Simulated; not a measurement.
## Simulated STM of Cu(211)

Wanted: filled- and empty-state images of Cu(211).

Method: plane-wave DFT, r2SCAN, built-in PAW, in the first sound run; inputs show where later runs differ.

## (1) Set-up

The cell holds 13 atoms: 13 Cu. Cell: a = 2.553 Å, b = 6.253 Å, c = 25.843 Å, α = 90.0°, β = 90.0°, γ = 90.0°. Vacuum lies along c.

## (2) Relaxing the slab

The structure is relaxed first, because levels and dipoles at a surface follow the positions of the outer atoms.

input.yaml reads:

```yaml
crystal:
  lattice:
    - [2.55265548, 0.0, 0.0]
    - [0.0, 6.25270342, 0.0]
    - [0.0, 0.0, 25.8426579714]
  atoms:
    - { symbol: Cu, position: [0.5, 0.0, 0.3289135355] }
    - { symbol: Cu, position: [0.0, 0.66666667, 0.3574279462] }
    - { symbol: Cu, position: [0.5, 0.33333333, 0.385942357] }
    - { symbol: Cu, position: [0.0, 0.0, 0.4144567677] }
    - { symbol: Cu, position: [0.5, 0.66666667, 0.4429711785] }
    - { symbol: Cu, position: [0.0, 0.33333333, 0.4714855892] }
    - { symbol: Cu, position: [0.5, 0.0, 0.5] }
    - { symbol: Cu, position: [0.0, 0.66666667, 0.5285144108] }
    - { symbol: Cu, position: [0.5, 0.33333333, 0.5570288215] }
    - { symbol: Cu, position: [0.0, 0.0, 0.5855432323] }
    - { symbol: Cu, position: [0.5, 0.66666667, 0.614057643] }
    - { symbol: Cu, position: [0.0, 0.33333333, 0.6425720538] }
    - { symbol: Cu, position: [0.5, 0.0, 0.6710864645] }
kpoints:
  mp_grid: { grid: [11, 5, 1] }
hamiltonian:
  xc: r2scan
scf:
  occupations: { method: fermi_dirac, width: 0.1 }
  convergence: { dr2_threshold: 1.0e-08 }
efield:
  axis: 3
  dipole_correction: true
  ramp_position: 0.97
  ramp_width: 0.06
relax:
  f_tol: 0.015
  max_steps: 90
  constraints: [{ sites: [0, 1, 2, 3] }]
output:
  write_potential: true
  write_density: true
  volumetric_format: npy
```

Run with:

```
dft run input.yaml --threads 4 --pin off --max-ram 12288MiB --backend cpu --events-out ev --progress --plain --runs-dir out
```

Numbers of over 12 decimals in the logs are rounded to 6 here.

Log:

```text
Engine: dft, aarch64-unknown-linux-gnu
Pseudopotentials: kind: paw
Pseudopotential: Cu, paw, valence charge 19, recommended cutoff 500 eV (meta_gga), Cu.paw
Functional definition: r2SCAN
  parameter k0 = 0.174
  parameter k1 = 0.065
  parameter a1 = 4.9479
  exchange = r2scan_x(k0 = k0, k1 = k1, a1 = a1)
  correlation = r2scan_c
Crystal: 13 atoms, lattice volume = 412.475 Å³
Basis set: ecut = 500 eV, 10553 PW (Γ), exchange–correlation on 80×192×768 points (64 copies of the dense FFT grid, shifted against one another)
Bands: 149, of which v1, the nominal top of the filled ones, is band 124 counted from 1 (123 counted from 0)
Symmetry: 2 space group operations
k-points: 18 of 55 (time reversal used)
Non-local potential: Cu, projectors of the file, l = 0: 3, l = 1: 2, l = 2: 3, l = 3: 1
PAW form: soft (Blöchl's): semilocal exchange-correlation on the pseudo side does not see the compensation charge
PAW frozen core: Cu, regenerated for the run's functional (the file was generated under x = pbe(κ = 0.804, μ = 0.219515), c = pbe(β = 0.066725))
PAW one-centre angular grid: Cu, 590 points (default); XC on 160 Gauss nodes
Initial density: superposition of atomic densities (neutral atoms: chi_scale 0, normalization atom), corrected by the library's trained network
Initial wavefunctions: pseudopotential atomic-orbital guess
Functional: x = r2scan, c = r2scan; τ floored in thin density (d = 2e-4 eV/Å³)
SCF iter   1: F=—  HF=-86202.630638 eV  |F-HF|=—  |Δ(HF+E_count)|=         —  Δρ=2.60e-2  dr2=1.59e0  dr2_τ=1.25e-2  ethr=1.77e-3  p=0.000 e·Å  D=2.79e-13 V/Å  ΔV_dip=-0.00 eV  dr2_dipole=3.91e-8  V_vac-E_F(+/−)=4.73/4.73 eV  ⟨swp⟩=6.8  Hψ=10854  notcnv=0  defer=174
efield: sawtooth ramp at fractional position 0.9700 (set: `efield.ramp_position`, or a place that a band, a saddle search or an elastic batch's reference lends), width 0.0600; the density the first Hamiltonian is built on has a dipole p = 0.000 e·Å; the dipole correction subtracts the counter field D = 2.79e-13 V/Å, which shifts the + side's vacuum level by -0.00 eV against the − side's; the planar-averaged density in the ramp window peaks in size at 5.1e-6 e/Å³
preconditioner: auto → LDOS  [metal: Δε(μ)=0.109 eV  Ē_g=8.869 eV  σ=0.100 eV  W_gap=0.26  n_scr=90 (ndim 8)  ℏωp=21.9 eV  f_vac=0.585  D(μ)=4.21/eV (n_scr^D=24)  β→1.0]
SCF iter   2: F=—  HF=-86205.079023 eV  |F-HF|=—  |Δ(HF+E_count)|=    2.45e0  Δρ=7.10e-2  dr2=1.15e1  dr2_τ=5.73e-2  ethr=6.45e-4  p=0.000 e·Å  D=4.28e-6 V/Å  ΔV_dip=-0.00 eV  dr2_dipole=7.84e-8  V_vac-E_F(+/−)=4.22/4.22 eV  ⟨swp⟩=3.0  Hψ=6834  notcnv=0  defer=252  recentre
SCF iter   3: F=—  HF=-86202.426867 eV  |F-HF|=—  |Δ(HF+E_count)|=    2.65e0  Δρ=8.60e-3  dr2=1.83e-1  dr2_τ=1.59e-3  ethr=6.45e-4  p=0.000 e·Å  D=2.46e-6 V/Å  ΔV_dip=-0.00 eV  dr2_dipole=1.28e-8  V_vac-E_F(+/−)=4.66/4.66 eV  ⟨swp⟩=3.0  Hψ=6560  notcnv=0  defer=236
SCF iter   4: F=—  HF=-86202.391579 eV  |F-HF|=—  |Δ(HF+E_count)|=   3.53e-2  Δρ=1.59e-3  dr2=1.15e-2  dr2_τ=4.07e-5  ethr=7.43e-5  p=-0.000 e·Å  D=-1.59e-7 V/Å  ΔV_dip=0.00 eV  dr2_dipole=9.13e-12  V_vac-E_F(+/−)=4.57/4.57 eV  ⟨swp⟩=2.1  Hψ=4464  notcnv=0  defer=242
SCF iter   5: F=—  HF=-86202.390603 eV  |F-HF|=—  |Δ(HF+E_count)|=   9.76e-4  Δρ=4.32e-4  dr2=3.30e-3  dr2_τ=8.45e-6  ethr=4.64e-6  p=0.000 e·Å  D=3.62e-7 V/Å  ΔV_dip=-0.00 eV  dr2_dipole=3.22e-11  V_vac-E_F(+/−)=4.56/4.56 eV  ⟨swp⟩=2.1  Hψ=3778  notcnv=0  defer=242
SCF iter   6: F=—  HF=-86202.391047 eV  |F-HF|=—  |Δ(HF+E_count)|=   4.44e-4  Δρ=5.76e-4  dr2=8.97e-4  dr2_τ=8.74e-6  ethr=1.34e-6  p=0.000 e·Å  D=4.46e-7 V/Å  ΔV_dip=-0.00 eV  dr2_dipole=2.28e-9  V_vac-E_F(+/−)=4.50/4.50 eV  ⟨swp⟩=2.0  Hψ=3751  notcnv=0  defer=242
SCF iter   7: F=—  HF=-86202.390956 eV  |F-HF|=—  |Δ(HF+E_count)|=   9.07e-5  Δρ=1.95e-4  dr2=1.22e-4  dr2_τ=9.99e-7  ethr=3.63e-7  p=0.000 e·Å  D=3.88e-7 V/Å  ΔV_dip=-0.00 eV  dr2_dipole=9.65e-11  V_vac-E_F(+/−)=4.51/4.51 eV  ⟨swp⟩=2.0  Hψ=3679  notcnv=0  defer=242
SCF iter   8: F=—  HF=-86202.390972 eV  |F-HF|=—  |Δ(HF+E_count)|=   1.59e-5  Δρ=7.16e-5  dr2=2.11e-5  dr2_τ=2.64e-7  ethr=4.93e-8  p=0.000 e·Å  D=1.46e-7 V/Å  ΔV_dip=-0.00 eV  dr2_dipole=7.36e-11  V_vac-E_F(+/−)=4.51/4.51 eV  ⟨swp⟩=2.2  Hψ=3732  notcnv=0  defer=242
SCF iter   9: F=—  HF=-86202.391035 eV  |F-HF|=—  |Δ(HF+E_count)|=   6.27e-5  Δρ=3.13e-5  dr2=5.41e-6  dr2_τ=4.99e-8  ethr=8.55e-9  p=0.000 e·Å  D=8.76e-8 V/Å  ΔV_dip=-0.00 eV  dr2_dipole=6.79e-13  V_vac-E_F(+/−)=4.50/4.50 eV  ⟨swp⟩=2.0  Hψ=3854  notcnv=0  defer=242
SCF iter  10: F=—  HF=-86202.391036 eV  |F-HF|=—  |Δ(HF+E_count)|=   9.28e-7  Δρ=1.53e-5  dr2=6.47e-7  dr2_τ=6.35e-9  ethr=2.19e-9  p=-0.000 e·Å  D=-4.67e-8 V/Å  ΔV_dip=0.00 eV  dr2_dipole=7.13e-14  V_vac-E_F(+/−)=4.50/4.50 eV  ⟨swp⟩=2.0  Hψ=3733  notcnv=0  defer=242
SCF iter  11: F=—  HF=-86202.391036 eV  |F-HF|=—  |Δ(HF+E_count)|=   1.63e-7  Δρ=4.99e-6  dr2=8.02e-8  dr2_τ=2.14e-9  ethr=2.62e-10  p=-0.000 e·Å  D=-8.57e-9 V/Å  ΔV_dip=0.00 eV  dr2_dipole=1.32e-12  V_vac-E_F(+/−)=4.50/4.50 eV  ⟨swp⟩=2.0  Hψ=3710  notcnv=0  defer=242
SCF iter  12: F=—  HF=-86202.391036 eV  |F-HF|=—  |Δ(HF+E_count)|=   8.73e-8  Δρ=2.68e-6  dr2=2.00e-8  dr2_τ=5.04e-10  ethr=3.25e-11  p=-0.000 e·Å  D=-2.02e-8 V/Å  ΔV_dip=0.00 eV  dr2_dipole=1.28e-13  V_vac-E_F(+/−)=4.50/4.50 eV  ⟨swp⟩=2.5  Hψ=3763  notcnv=0  defer=242
SCF iter  13: F=—  HF=-86202.391036 eV  |F-HF|=—  |Δ(HF+E_count)|=   5.15e-8  Δρ=2.99e-6  dr2=2.30e-8  dr2_τ=1.52e-10  ethr=4.05e-12  p=0.000 e·Å  D=1.21e-8 V/Å  ΔV_dip=-0.00 eV  dr2_dipole=4.41e-13  V_vac-E_F(+/−)=4.50/4.50 eV  ⟨swp⟩=9.3  Hψ=17831  notcnv=0
SCF iter  14: F=-86202.391036 eV  HF=-86202.391036 eV  |F-HF|=8.59e-10  |Δ(HF+E_count)|=   4.38e-9  Δρ=6.53e-7  dr2=1.52e-9  dr2_τ=1.24e-11  ethr=4.05e-12  p=-0.000 e·Å  D=-3.03e-9 V/Å  ΔV_dip=0.00 eV  dr2_dipole=2.24e-14  V_vac-E_F(+/−)=4.50/4.50 eV  ⟨swp⟩=6.9  Hψ=16271  notcnv=0
SCF 1 converged in 14 iterations: F = -86202.391036 eV  dr2 = 1.52e-9
  greatest PAW one-centre occupation: 1.000 electrons in one spin orbital (limit 2), on the Cu atom at site 0 (counted from 0), in its partial waves of l = 0
relax step   1: F+E_penalty+E_count = -86202.39103625 eV  Δ(F+E_penalty+E_count) = +0.000e0 eV  max|allowed force component| = 6.773e-1 eV/Å  Δτ_max = 0.0000 Å  (14 SCF iters, accepted)
Initial density: handed on by an earlier stage of this run
Initial wavefunctions: those handed on with the density
iter 1 solved again at ethr=1.56e-4 eV; its pass at ethr=3.10e-3 eV (dr2=3.86e-1 eV) is discarded
[...]
NSCF: frozen V_eff on 18 k-points
the band table was solved once a step of the walk had ended and its energy, with any forces and stress, was formed, with the checks that follow a solve (13795 applications of the Hamiltonian). They found nothing against the state; the energy, forces and stress were not computed again (output.eigenvalues in the input reference)
iter 1 solved again at ethr=1.00e-12 eV; its pass at ethr=3.10e-3 eV (dr2=1.69e-9 eV) is discarded
SCF iter   1: F=—  HF=-86202.489870 eV  |F-HF|=—  |Δ(HF+E_count)|=         —  Δρ=5.21e-7  dr2=1.70e-9  dr2_τ=1.40e-11  ethr=1.00e-12  p=-0.004 e·Å  D=-1.93e-3 V/Å  ΔV_dip=0.05 eV  dr2_dipole=1.69e-10  V_vac-E_F(+/−)=4.53/4.48 eV  ⟨swp⟩=1.3  Hψ=10561  notcnv=0
efield: sawtooth ramp at fractional position 0.9700 (kept from the solve that this one continues, or follows in the run), width 0.0600; the density the first Hamiltonian is built on has a dipole p = -0.004 e·Å; the dipole correction subtracts the counter field D = -1.93e-3 V/Å, which shifts the + side's vacuum level by +0.05 eV against the − side's; the planar-averaged density in the ramp window peaks in size at 2.9e-7 e/Å³
preconditioner: auto → LDOS  [metal: Δε(μ)=0.038 eV  Ē_g=8.762 eV  σ=0.100 eV  W_gap=0.09  n_scr=90 (ndim 8)  ℏωp=21.9 eV  f_vac=0.593  D(μ)=4.28/eV (n_scr^D=24)  β→1.0]
iter 2 met the thresholds in force, and the SCF goes on: an eigenvalue changes by 5.70 meV, over its tolerance of 3.16 meV (output.eigenvalues, Limitations)
SCF iter   2: F=-86202.489870 eV  HF=-86202.489870 eV  |F-HF|=1.89e-9  |Δ(HF+E_count)|=   1.35e-9  Δρ=1.13e-6  dr2=3.16e-9  dr2_τ=1.49e-11  ethr=1.00e-12  p=-0.004 e·Å  D=-1.93e-3 V/Å  ΔV_dip=0.05 eV  dr2_dipole=2.96e-11  V_vac-E_F(+/−)=4.53/4.48 eV  ⟨swp⟩=8.1  Hψ=15631  notcnv=0
iter 3 met the thresholds in force, and the SCF goes on: an eigenvalue changes by 3.85 meV, over its tolerance of 3.16 meV (output.eigenvalues, Limitations)
SCF iter   3: F=-86202.489870 eV  HF=-86202.489870 eV  |F-HF|=2.91e-10  |Δ(HF+E_count)|=  1.46e-11  Δρ=4.77e-7  dr2=7.38e-10  dr2_τ=3.59e-12  ethr=1.00e-12  p=-0.004 e·Å  D=-1.93e-3 V/Å  ΔV_dip=0.05 eV  dr2_dipole=3.21e-11  V_vac-E_F(+/−)=4.53/4.48 eV  ⟨swp⟩=6.2  Hψ=16483  notcnv=0
Mixer restart at iter 3: flushing history
SCF iter   4: F=-86202.489869 eV  HF=-86202.489870 eV  |F-HF|=5.25e-7  |Δ(HF+E_count)|=   1.41e-8  Δρ=3.58e-6  dr2=3.60e-7  dr2_τ=1.83e-10  ethr=1.00e-12  p=-0.004 e·Å  D=-1.93e-3 V/Å  ΔV_dip=0.05 eV  dr2_dipole=1.62e-7  V_vac-E_F(+/−)=4.53/4.48 eV  ⟨swp⟩=2.6  Hψ=4609  notcnv=0  κ⁻¹=1.0e0(r=1)
SCF iter   5: F=-86202.489870 eV  HF=-86202.489870 eV  |F-HF|=3.10e-8  |Δ(HF+E_count)|=   1.11e-8  Δρ=1.46e-6  dr2=2.17e-8  dr2_τ=2.29e-11  ethr=1.00e-12  p=-0.004 e·Å  D=-1.92e-3 V/Å  ΔV_dip=0.05 eV  dr2_dipole=9.49e-9  V_vac-E_F(+/−)=4.53/4.48 eV  ⟨swp⟩=2.1  Hψ=4522  notcnv=0  κ⁻¹=6.0e-3(r=2)
SCF iter   6: F=-86202.489870 eV  HF=-86202.489870 eV  |F-HF|=1.78e-9  |Δ(HF+E_count)|=   1.67e-9  Δρ=3.96e-7  dr2=1.79e-9  dr2_τ=3.05e-12  ethr=1.00e-12  p=-0.004 e·Å  D=-1.93e-3 V/Å  ΔV_dip=0.05 eV  dr2_dipole=1.66e-11  V_vac-E_F(+/−)=4.53/4.48 eV  ⟨swp⟩=6.9  Hψ=16807  notcnv=0
SCF 5 converged in 6 iterations: F = -86202.489870 eV  dr2 = 1.79e-9
NSCF: frozen V_eff on 18 k-points
the band table was solved once a step of the walk had ended and its energy, with any forces and stress, was formed, with the checks that follow a solve (10437 applications of the Hamiltonian). They found nothing against the state; the energy, forces and stress were not computed again (output.eigenvalues in the input reference)
WARN: The output density's exchange-correlation potential varies sharply where the density is thin. Do not read a vacuum level from v_tot or v_xc, or from such a field of the output density. On a cell that repeats whose density bears no net charge and no dipole along the vacuum's axis use v_es (v_loc + v_h of the components); under efield.dipole_correction with no amplitude use v_es + v_field, which holds any externa [...]
SCF converged after 6 iterations
an eigenvalue changed by more than its tolerance at an iteration that met the thresholds in force, so the SCF went on 2 times, its first undamped step at iteration 3: the last check found none over its tolerance
Free energy (F): -86202.489870 eV
Harris-Foulkes:  -86202.489870 eV  (|F-HF|=1.78e-9)
Internal energy: -86202.349998 eV  (E = F + TS)
E sigma→0 (E₀):  -86202.419934 eV
Entropy (-TS):   -0.139871 eV (-10.759 meV/atom)
Fermi energy:    3.380817 eV
Dipole field:    D = -0.001922 V/Å  (p = -0.004382 e·Å, saw-weighted, corrected)
Work function:   Φ+ = 4.5320 eV   Φ− = 4.4823 eV
Levels:          The Fermi level and band energies are counted from a zero that moves with the ramp; work functions are not
--- Per-component energies (eV) ---
  E_band       = -8258.627324
  E_kinetic    = 3894.668741
  E_local      = -659104.991177  (includes V_loc(G=0)·N_el)
  E_nonlocal   = 5159.294943
  E_hartree    = 324852.544014
  E_xc         = -1080.938460
  E_vxc        = -1608.905517  (∫ρ·V_xc dr)
  E_paw        = -21834.617073  (= ΣΔE_a)
  E_vpaw       = -6420.119436  (= ΣTr[D̂ρ^β])
  E_aug_tail   = 0.001881  (compensation charges beyond the density's cutoff)
  E_vtau       = 116.387448  (kinetic-family band-sum trace: ∫τ·v_τ [+ j·A + Jᵃ·Aᵃ] dr)
  E_efield     = 0.000004  (sawtooth field / dipole correction)
  E_vefield    = -0.031930  (∫n·V_field dr)
  E_ewald      = 261915.601532
  E_core_change = -3.914404  (= ΣΔE_core)
  E_smearing   = -0.139871  (= −TS)
  E_closure    = -0.000000  (closes the sum)
  Σ components = -86202.489870   (vs F -86202.489870, Δ=0.00e0)
--- Forces (eV/Å), atoms counted from 1 ---
  atom   1  Cu    -0.00000000    -0.17516283     0.66740362
  atom   2  Cu     0.00000000     0.12414702     0.05309819
  atom   3  Cu     0.00000000    -0.00230911    -0.27115939
  atom   4  Cu     0.00000000     0.04891493    -0.45487243
  atom   5  Cu     0.00000000     0.00091330    -0.00006209
  atom   6  Cu     0.00000000    -0.00019720    -0.00094226
  atom   7  Cu     0.00000000     0.00329439     0.00060378
  atom   8  Cu    -0.00000000    -0.00038148     0.00361923
  atom   9  Cu    -0.00000000    -0.00147749    -0.00511272
  atom  10  Cu    -0.00000000    -0.00114427     0.00486835
  atom  11  Cu    -0.00000000    -0.00112955     0.00050315
  atom  12  Cu     0.00000000    -0.00033854     0.00356975
  atom  13  Cu     0.00000000     0.00487178    -0.00152398
  max |Σ_I F_I| component: 6.80e-6 eV/Å
--- Band table (eV; the first three rows and the last of 18) ---
  k-point 0: bands = [... 120 lower, 1.7845, 1.8867, 1.8984, 2.1672, 2.1943, 2.7032, 3.1879, 3.4869, ... 21 higher]
  k-point 1: bands = [... 120 lower, 1.7859, 1.8692, 1.8827, 1.9604, 2.1207, 2.9928, 3.2560, 3.4465, ... 21 higher]
  k-point 2: bands = [... 120 lower, 1.7884, 1.8064, 1.8396, 1.8578, 2.5379, 2.7899, 3.2876, 3.7406, ... 21 higher]
  k-point 17: bands = [... 120 lower, 3.0616, 3.6084, 3.8531, 4.3802, 4.7143, 5.1425, 5.3544, 6.5545, ... 21 higher]
--- Relaxed structure (4 steps of the walk, 4 accepted, 0 SCFs on fresh bases) ---
  F+E_penalty+E_count = -86202.48986958 eV   max|allowed force component| = 5.114e-3 eV/Å
  atoms:
    - { symbol: Cu, position: [0.5, 0.0, 0.3289135355] }
    - { symbol: Cu, position: [0.0, 0.666667, 0.357428] }
    - { symbol: Cu, position: [0.5, 0.333333, 0.385942] }
    - { symbol: Cu, position: [0.0, 0.0, 0.4144567677] }
    - { symbol: Cu, position: [0.5, 0.663182, 0.441599] }
    - { symbol: Cu, position: [-6.220924675072816e-19, 0.331046, 0.470166] }
    - { symbol: Cu, position: [0.5, -0.00326851, 0.497584] }
    - { symbol: Cu, position: [-9.635395877575497e-19, 0.663124, 0.526133] }
    - { symbol: Cu, position: [0.5, 0.332241, 0.553922] }
    - { symbol: Cu, position: [-1.727343012612299e-18, -0.00635174, 0.580711] }
    - { symbol: Cu, position: [0.5, 0.664697, 0.611901] }
    - { symbol: Cu, position: [6.697655535095472e-19, 0.335796, 0.636858] }
    - { symbol: Cu, position: [0.5, 0.010745, 0.660548] }
```

It took 8.9 min on 4 threads of Arm Neoverse V1, shared host; peak memory 3.1 GiB; 35 min of CPU time.

Step by step:

| step | energy less that of the first step (eV) | largest force component (eV/Å) |
| --- | --- | --- |
| 1 | 0.0000 | 0.6773 |
| 2 | -0.0619 | 0.4238 |
| 3 | -0.0977 | 0.0832 |
| 4 | -0.0988 | 0.0051 |

Forces are held to the 2 operations that the run works with; a distortion that breaks them can't arise in this run.

The atoms that moved most (Å):

| atom | dx | dy | dz | length |
| --- | --- | --- | --- | --- |
| Cu13 | 0.000 | 0.067 | -0.272 | 0.281 |
| Cu12 | 0.000 | 0.015 | -0.148 | 0.148 |
| Cu10 | 0.000 | -0.040 | -0.125 | 0.131 |
| Cu9 | 0.000 | -0.007 | -0.080 | 0.081 |
| Cu7 | 0.000 | -0.020 | -0.062 | 0.066 |
| Cu8 | 0.000 | -0.022 | -0.062 | 0.065 |
| Cu11 | 0.000 | -0.012 | -0.056 | 0.057 |
| Cu5 | 0.000 | -0.022 | -0.035 | 0.042 |

Numbers from this step:

```
energy at zero smearing        : -86202.4199 eV
work function, upper face      : 4.532 eV
work function, lower face      : 4.482 eV
dipole along the normal        : -0.004382 e·Å
step between the vacuum levels : 0.04968 eV
```

The relaxation took 4 steps and lowered the energy by 0.099 eV; the largest force on the free atoms ends at 0.0051 eV/Å.

The work function of the upper face is 4.53 eV.

(Part 1 of 4 ends here.)

[Logs are printed without paths, hosts, clocks, repeated set-up lines and the standing remarks that a program may print on its own settings, such as how far it seeks lower states.]

[Hosts, paths, dates, database ids (printed as entryN), source tags and the programs' standing remarks are cut or masked in the printed files.]
